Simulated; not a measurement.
# Calculated records

```xyz
12
Lattice="6.062 0.000 0.000 3.031 5.250 0.000 0.000 0.000 25.874" Properties=species:S:1:pos:R:3 subject="Simulated STM of Pb(111)-(√3×√3)R30°-Cu surface alloy" method="plane-wave DFT, PBE, built-in PAW; Tersoff-Hamann images (and 3 further levels or steps)" program="unnamed code" settings_of_one_run="cutoff 420 eV, 12×12×1 k-mesh, smearing width 0.05 eV, surface Pb(111)-(√3×√3)R30°-Cu surface alloy, biases (-0.3, -1, -2, 0.3, 1, 2) V, heights (2.5, 4) Å" cost="6 runs, 6.9 min in all on 8 threads of Arm Neoverse N1, shared host (the runs of this entry)" notes="The program’s warnings: published levels not confirmed and xc potential rough in thin density. The in-plane cell was held at the value typed in, not relaxed. Spin-orbit coupling is left out, which matters for the bands of elements this heavy." work_function="3.82 eV" filled_states_sample_bias_minus_0p3_v_setpoint_the_mean_density_at_2p5_a="corrugation 0.19 Å, highest over Pb" filled_states_sample_bias_minus_0p3_v_setpoint_the_mean_density_at_4_a="corrugation 0.019 Å, highest 2.0 Å off the nearest upper atom (Pb)" filled_states_sample_bias_minus_1_v_setpoint_the_mean_density_at_2p5_a="corrugation 0.97 Å, highest over Pb" filled_states_sample_bias_minus_1_v_setpoint_the_mean_density_at_4_a="corrugation 0.52 Å, highest over Pb" filled_states_sample_bias_minus_2_v_setpoint_the_mean_density_at_2p5_a="corrugation 0.92 Å, highest over Pb" filled_states_sample_bias_minus_2_v_setpoint_the_mean_density_at_4_a="corrugation 0.53 Å, highest over Pb" empty_states_sample_bias_plus_0p3_v_setpoint_the_mean_density_at_2p5_a="corrugation 0.69 Å, highest over Pb" empty_states_sample_bias_plus_0p3_v_setpoint_the_mean_density_at_4_a="corrugation 0.41 Å, highest over Pb" empty_states_sample_bias_plus_1_v_setpoint_the_mean_density_at_2p5_a="corrugation 0.54 Å, highest over Pb" empty_states_sample_bias_plus_1_v_setpoint_the_mean_density_at_4_a="corrugation 0.29 Å, highest over Pb" empty_states_sample_bias_plus_2_v_setpoint_the_mean_density_at_2p5_a="corrugation 0.80 Å, highest over Pb" empty_states_sample_bias_plus_2_v_setpoint_the_mean_density_at_4_a="corrugation 0.50 Å, highest over Pb"
Pb    0.000    0.000    8.500
Pb    3.031    1.750    8.500
Pb    6.062    3.500    8.500
Pb    2.021    3.500   11.358
Pb    2.021    0.000   11.358
Pb    5.052    1.750   11.358
Pb    1.026    1.722   14.481
Pb    4.010    3.500   14.481
Pb    4.058    0.028   14.481
Pb    0.000    0.000   17.223
Pb    3.031    1.750   17.223
Cu    6.062    3.500   16.415
```

[Logs are printed without paths, hosts, clocks, repeated set-up lines and the standing remarks that a program may print on its own settings, such as how far it seeks lower states.]

[Hosts, paths, dates, database ids (printed as entryN), source tags and the programs' standing remarks are cut or masked in the printed files.]
